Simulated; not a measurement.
**Work function of Ag(111): what the settings cost and change**

The cell holds 7 atoms: 7 Ag. Cell: a = 2.892 Å, b = 2.892 Å, c = 32.168 Å, α = 90.0°, β = 90.0°, γ = 60.0°. Vacuum lies along c.

| Quantity | Value |
| --- | --- |
| method | plane-wave DFT, PBE, built-in PAW |
| program | unnamed code |
| settings of one run | metal Ag, face 111, setting cutoff 200 eV |
| cost | 13 runs, 7.9 min in all on 2 threads of Arm Neoverse V2, shared host (the runs of this entry) |
| notes | The program’s warnings: cutoff below recommended, vacuum density over bound and xc potential rough in thin density. Against the finest mesh, 24 points along a, the coarser ones are off by +0.18 (3), +0.24 (5) and +0.03 (11) eV. The program marks the value as in doubt in “cutoff 200 eV”. The ladder’s slabs use the tabulated experimental lattice constant (two decimals; a low-temperature value for the alkali metals). |
| work function, cutoff 200 eV | 4.961 eV |
| work function, cutoff 420 eV | 4.450 eV |
| work function, cutoff 600 eV | 4.450 eV |
| work function, mesh 24x24 | 4.441 eV |

The run at the highest cutoff gives 4.45 eV, and the settings tried spread the value from 4.44 to 4.96 eV. Against 600 eV, a cutoff of 200 eV is off by +0.511 eV.

[Hosts, paths, dates, database ids (printed as entryN), source tags and the programs' standing remarks are cut or masked in the printed files.]

[Maps of the electrostatic potential energy from the program leave out the sawtooth potential of an applied field or a dipole correction, so their vacuum need not be flat; planar profiles and work functions include it.]
